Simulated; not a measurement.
# Current across vacuum gaps: Ru(0001) / 4.0 Å vacuum / Ru(0001) and others, part 2 of 2

The current across several gaps between the same faces, first Ru(0001) / 4.0 Å vacuum / Ru(0001).

unnamed code; plane-wave DFT, PBE, PAW files; density and current solved under bias between two reservoirs (Landauer), atoms on ideal sites; PAW set soft_1.

So far. Step 2 (The sweep at 4.0 Å): I/V at 0.4 V is 0.2404 G0 per cell. The conductance at 0 V is 1.3 times that: the 0 V transmission averaged over ±0.2 eV is 0.29; the step from there to 0.24 is the change of the transmission under bias.

**3. Gap of 5.5 Å, plane to plane**

The electrodes are moved to 5.5 Å; the physical settings stay.

The cell differs from the one that the last finished run ended in (c 65.101 → 66.601 Å).

Input file input.yaml:

```yaml
crystal:
  lattice:
    - [2.7058, 0.0, 0.0]
    - [-1.3529, 2.3432915376, 0.0]
    - [0.0, 0.0, 66.6009]
  atoms:
    - { symbol: Ru, position: [0.3333333333, 0.6666666667, 0.1051036848] }
    - { symbol: Ru, position: [0.6666666667, 0.3333333333, 0.1372496468] }
    - { symbol: Ru, position: [0.3333333333, 0.6666666667, 0.1693956088] }
    - { symbol: Ru, position: [0.6666666667, 0.3333333333, 0.2015415708] }
    - { symbol: Ru, position: [0.3333333333, 0.6666666667, 0.2336875328] }
    - { symbol: Ru, position: [0.6666666667, 0.3333333333, 0.2658334947] }
    - { symbol: Ru, position: [0.3333333333, 0.6666666667, 0.2979794567] }
    - { symbol: Ru, position: [0.6666666667, 0.3333333333, 0.3301254187] }
    - { symbol: Ru, position: [0.3333333333, 0.6666666667, 0.3622713807] }
    - { symbol: Ru, position: [0.6666666667, 0.3333333333, 0.3944173427] }
    - { symbol: Ru, position: [0.3333333333, 0.6666666667, 0.4265633047] }
    - { symbol: Ru, position: [0.6666666667, 0.3333333333, 0.4587092667] }
    - { symbol: Ru, position: [0.6666666667, 0.3333333333, 0.5412907333] }
    - { symbol: Ru, position: [0.3333333333, 0.6666666667, 0.5734366953] }
    - { symbol: Ru, position: [0.6666666667, 0.3333333333, 0.6055826573] }
    - { symbol: Ru, position: [0.3333333333, 0.6666666667, 0.6377286193] }
    - { symbol: Ru, position: [0.6666666667, 0.3333333333, 0.6698745813] }
    - { symbol: Ru, position: [0.3333333333, 0.6666666667, 0.7020205433] }
    - { symbol: Ru, position: [0.6666666667, 0.3333333333, 0.7341665053] }
    - { symbol: Ru, position: [0.3333333333, 0.6666666667, 0.7663124672] }
    - { symbol: Ru, position: [0.6666666667, 0.3333333333, 0.7984584292] }
    - { symbol: Ru, position: [0.3333333333, 0.6666666667, 0.8306043912] }
    - { symbol: Ru, position: [0.6666666667, 0.3333333333, 0.8627503532] }
    - { symbol: Ru, position: [0.3333333333, 0.6666666667, 0.8948963152] }
kpoints:
  mp_grid: { grid: [8, 8, 1] }
hamiltonian:
  xc: pbe
  pseudopotentials: { kind: paw, paw: { folder: soft_1 } }
scf:
  occupations: { method: fermi_dirac, width: 0.1 }
  max_iter: 80
output:
  current_voltage:
    leads: [[5, 7], [17, 19]]
    bias: [0.4, 0.8]
    kmesh: [18, 18]
    de: 0.036
    electrode_ends: [11, 12]
  write_potential: true
  write_density: true
  volumetric_format: npy
```

The run is started by

```bash
$ dft run input.yaml --threads 4 --pin off --max-ram 15360MiB --backend cpu --events-out ev --progress --plain --runs-dir out
```

Numbers of over 12 decimals in the logs are rounded to 6 here.

The program printed:

```text
[...]
Crystal: 24 atoms, lattice volume = 422.282 Å³
Basis set: ecut = 420 eV, 8353 PW (Γ)
Bands: 231, of which v1, the nominal top of the filled ones, is band 192 counted from 1 (191 counted from 0)
Symmetry: 12 space group operations
[...]
k-points: 10 of 64 (time reversal used)
[...]
SCF iter   1: F=—  HF=-141101.151735 eV  |F-HF|=—  |Δ(HF+E_count)|=         —  Δρ=1.06e-1  dr2=9.89e1  ethr=3.10e-3  ⟨swp⟩=6.9  Hψ=8592  notcnv=0  defer=13
[...]
SCF iter  12: F=-141085.853422 eV  HF=-141085.853422 eV  |F-HF|=3.49e-10  |Δ(HF+E_count)|=   5.36e-9  Δρ=1.71e-6  dr2=1.42e-8  ethr=2.60e-11  ⟨swp⟩=2.0  Hψ=4068  notcnv=0
SCF 1 converged in 12 iterations: F = -141085.853422 eV  dr2 = 1.42e-8
[...]
bias +0 V, iteration  1: dr2 2.85e-1 eV, mean Fermi level 16.8578 eV
bias +0 V, iteration  2: dr2 8.48e-3 eV, mean Fermi level 16.8616 eV
bias +0 V, iteration  3: dr2 1.68e-3 eV, mean Fermi level 16.8606 eV
bias +0 V, iteration  4: dr2 1.49e-4 eV, mean Fermi level 16.8610 eV
bias +0 V, iteration  5: dr2 7.14e-6 eV, mean Fermi level 16.8611 eV
bias +0 V, iteration  6: dr2 9.67e-7 eV, mean Fermi level 16.8611 eV
bias +0 V, iteration  7: dr2 6.60e-8 eV, mean Fermi level 16.8611 eV
bias +0.4 V, iteration  1: dr2 4.00e2 eV, mean Fermi level 16.8749 eV
bias +0.4 V, iteration  2: dr2 9.96e1 eV, mean Fermi level 16.8655 eV
bias +0.4 V, iteration  3: dr2 3.71e0 eV, mean Fermi level 16.8626 eV
bias +0.4 V, iteration  4: dr2 8.11e-2 eV, mean Fermi level 16.8615 eV
bias +0.4 V, iteration  5: dr2 9.32e-3 eV, mean Fermi level 16.8617 eV
bias +0.4 V, iteration  6: dr2 1.27e-4 eV, mean Fermi level 16.8616 eV
bias +0.4 V, iteration  7: dr2 8.00e-5 eV, mean Fermi level 16.8615 eV
bias +0.4 V, iteration  8: dr2 1.73e-6 eV, mean Fermi level 16.8615 eV
bias +0.4 V, iteration  9: dr2 1.18e-7 eV, mean Fermi level 16.8615 eV
bias +0.4 V, iteration 10: dr2 2.40e-8 eV, mean Fermi level 16.8615 eV
bias +0.8 V, iteration  1: dr2 7.42e-2 eV, mean Fermi level 16.8631 eV
bias +0.8 V, iteration  2: dr2 3.85e-3 eV, mean Fermi level 16.8631 eV
bias +0.8 V, iteration  3: dr2 5.96e-4 eV, mean Fermi level 16.8630 eV
bias +0.8 V, iteration  4: dr2 6.63e-5 eV, mean Fermi level 16.8629 eV
bias +0.8 V, iteration  5: dr2 1.00e-5 eV, mean Fermi level 16.8629 eV
bias +0.8 V, iteration  6: dr2 7.78e-7 eV, mean Fermi level 16.8629 eV
bias +0.8 V, iteration  7: dr2 1.38e-7 eV, mean Fermi level 16.8629 eV
bias +0.8 V, iteration  8: dr2 9.98e-9 eV, mean Fermi level 16.8629 eV
transmission: 171 of 1702 steps passed
transmission: 341 of 1702 steps passed
[...]
transmission: 1702 of 1702 steps passed
[...]
SCF converged after 12 iterations
Free energy (F): -141085.853422 eV
[...]
Internal energy: -141085.121695 eV  (E = F + TS)
E sigma→0 (E₀):  -141085.487558 eV
Entropy (-TS):   -0.731727 eV (-30.489 meV/atom)
Fermi energy:    16.851349 eV
[...]
--- Band table (eV; the first three rows and the last of 10) ---
  k-point 0: bands = [... 188 lower, 15.7479, 15.8463, 15.8526, 15.8526, 15.8526, 15.8526, 16.1883, 16.1883, ... 35 higher]
  k-point 1: bands = [... 188 lower, 15.4421, 15.4424, 15.4890, 15.4890, 15.7457, 15.7457, 15.7784, 15.8517, ... 35 higher]
  k-point 2: bands = [... 188 lower, 16.1362, 16.1362, 16.2138, 16.2334, 16.2597, 16.2878, 16.3709, 16.3709, ... 35 higher]
  k-point 9: bands = [... 188 lower, 17.5046, 17.5177, 17.5241, 17.5348, 17.7729, 17.7731, 17.8085, 17.8091, ... 35 higher]
--- Current–voltage curve ---
[...]
electrodes : end at 30.55 and 36.05 Å
  density    : 415 bands, filled at a thermal energy of 1.000e-1 eV; current at 300 K
[...]
+0.4     1.5851e-6           1.6003e-6            1.5849e-6      2.5136e-10     +0.384           5.28e-3           56.0   10
[...]
At 0 V the conductance is 5.5688e-6 S, 8.7830e13 S/m².
```

Elapsed: 9 min, on 4 threads of Arm Neoverse V2, shared host; peak memory 4.3 GiB; 29 min of CPU time.

Numbers from this step:

```
free energy                               : -141085.8534 eV
energy at zero smearing                   : -141085.4876 eV
Fermi energy                              : 16.85 eV
conductance at 0 V                        : 8.78e13 S/m²
conductance at 0 V per cell               : 0.07187 G₀
current at 0.4 V                          : 1.59e-6 A
voltage drop at 0.4 V                     : 0.3839 V
current at 0.8 V                          : 2.52e-6 A
voltage drop at 0.8 V                     : 0.7712 V
I/V at the lowest positive bias, per cell : 0.05114 G₀
```

Cell area 6.340 Å². Current through one cell, I against bias:

```csv
bias (V),"current through one cell, I (μA)"
0.000,0
0.400,1.59
0.800,2.52
```

Curves for up to five of the biases; the window between the two Fermi levels is ±V/2. Transmission per spin, zone mean against energy, zero at the mean Fermi level; read off at these points:

```csv
energy (eV),0 V,0.4 V,0.8 V
-0.684,-,-,0.0408
-0.612,-,-,0.0435
-0.540,-,-,0.0326
-0.504,-,-,0.0350
-0.432,-,0.0459,0.0534
-0.360,-,0.0542,0.0211
-0.288,0.0681,0.0523,0.0303
-0.252,0.0800,0.0550,0.0351
-0.216,0.0706,0.0579,0.0477
-0.180,0.0649,0.0657,0.0794
-0.108,0.0691,0.0549,0.0499
-0.072,0.0814,0.0539,0.0470
-0.036,0.0630,0.0542,0.0478
0.000,0.0860,0.0582,0.0507
0.036,0.0741,0.0525,0.0518
0.108,0.0549,0.0432,0.0420
0.180,0.0315,0.0383,0.0376
0.216,0.0301,0.0385,0.0339
0.288,0.0323,0.0337,0.0284
0.360,-,0.0283,0.0233
0.432,-,0.0356,0.0308
0.504,-,-,0.0314
0.540,-,-,0.0258
0.612,-,-,0.0382
0.684,-,-,0.0303
```

The open channels of the leads at 0 V, zone mean by energy, zero at the Fermi level:

```csv
energy (eV),channels left,channels right
-0.288,1.34,1.34
-0.252,1.34,1.34
-0.216,1.38,1.38
-0.180,1.41,1.41
-0.144,1.52,1.52
-0.108,1.45,1.45
-0.072,1.45,1.45
-0.036,1.43,1.43
0.000,1.41,1.41
0.036,1.41,1.41
0.072,1.41,1.41
0.108,1.41,1.41
0.144,1.40,1.40
0.180,1.28,1.28
0.216,1.30,1.30
0.252,1.30,1.30
0.288,1.27,1.27
```

The Hartree potential energy less that at 0 V, planar mean by z:

```csv
z (Å),0.4 V (eV),0.8 V (eV)
2,0.0754,0.154
4,0.151,0.306
6,0.202,0.404
8,0.200,0.402
10,0.200,0.402
12,0.199,0.400
14,0.198,0.398
16,0.197,0.396
18,0.195,0.393
20,0.194,0.390
22,0.192,0.388
24,0.190,0.384
26,0.191,0.383
28,0.192,0.384
30,0.193,0.385
32,0.168,0.324
34,-0.1000,-0.216
36,-0.197,-0.395
38,-0.191,-0.389
40,-0.192,-0.387
42,-0.192,-0.387
44,-0.192,-0.386
46,-0.192,-0.384
48,-0.193,-0.385
50,-0.194,-0.388
52,-0.197,-0.393
54,-0.198,-0.395
56,-0.199,-0.397
58,-0.200,-0.399
60,-0.200,-0.399
62,-0.174,-0.343
64,-0.102,-0.198
66,-0.0249,-0.0450
```

I/V at 0.4 V is 0.05114 G0 per cell, against 0.2404 at 4 Å. The conductance at 0 V is 1.4 times that: the 0 V transmission averaged over ±0.2 eV is 0.063; the step from there to 0.051 is the change of the transmission under bias.

By hand for the two widest gaps: β = ln(0.240/0.0511) / (5.5 − 4) Å = 1.03 Å⁻¹, and ħ²β²/8m = 0.9525 eV Å² × β² = 1.01 eV.

**4. Differences of the sweep at 4.0 Å**

This step: plane-wave DFT, PBE, PAW files; density and current solved under bias between two reservoirs (Landauer), differences of the sweep; PAW set soft_1.

dI/dV by differences against bias:

```csv
bias (V),dI/dV by differences (G0 a cell)
0.200,0.240
0.600,0.216
```

**5. Differences of the sweep at 5.5 Å**

The dI/dV by differences by bias:

```csv
bias (V),dI/dV by differences (G0 a cell)
0.200,0.0511
0.600,0.0302
```

**6. The decay with the gap**

This step: plane-wave DFT, PBE, PAW files; density and current solved under bias between two reservoirs (Landauer), atoms on ideal sites; fit of ln against the gap; PAW set soft_1.

The conductance at 0 V by gap:

```csv
gap (Å),conductance at 0 V (S/m²)
4.000,3.8e14
5.500,8.8e13
```

Table of current at 0.8 V by gap:

```csv
gap (Å),current at 0.8 V (μA)
4.000,14.2
5.500,2.52
```

**7. What came out**

| Item | Value |
| --- | --- |
| I/V at 0.4 V, gap 4 Å | 0.2404 G0 per cell |
| I/V at 0.4 V, gap 5.5 Å | 0.05114 G0 per cell |
| decay constant β between the two widest gaps | 1.03 Å⁻¹ |
| apparent barrier ħ²β²/8m from the widest gaps | 1.01 eV |

Between the two widest gaps the current (at 0.4 V) falls by a factor of 2.8 per ångström (β = 1.0 Å⁻¹), an apparent barrier of 1.0 eV. The gaps are counted from plane to plane of nuclei. That is far under a work function; overlap of the surface potentials can't be assumed to explain it, and resonant states of the two faces may carry the current. The conductance at 0 V is 1.3 times I/V at 4 Å and 1.4 times I/V at 5.5 Å. At 5.5 Å the 0 V transmission averaged over ±0.2 eV is 0.063; the step from there to 0.051 is the change of the transmission under bias. The decay is taken from the current. At 0.8 V the share of the bias that falls between the cuts in the two leads rises from 75 % at 4 Å to 96.4 % at 5.5 Å. On every other k-point the current at 4 Å differs by up to 3.6 % (at 0.4 V), a sign, though no proof, that the mesh serves.

[Logs are printed without paths, hosts, clocks, repeated set-up lines and the standing remarks that a program may print on its own settings, such as how far it seeks lower states.]

[Hosts, paths, dates, database ids (printed as entryN), source tags and the programs' standing remarks are cut or masked in the printed files.]
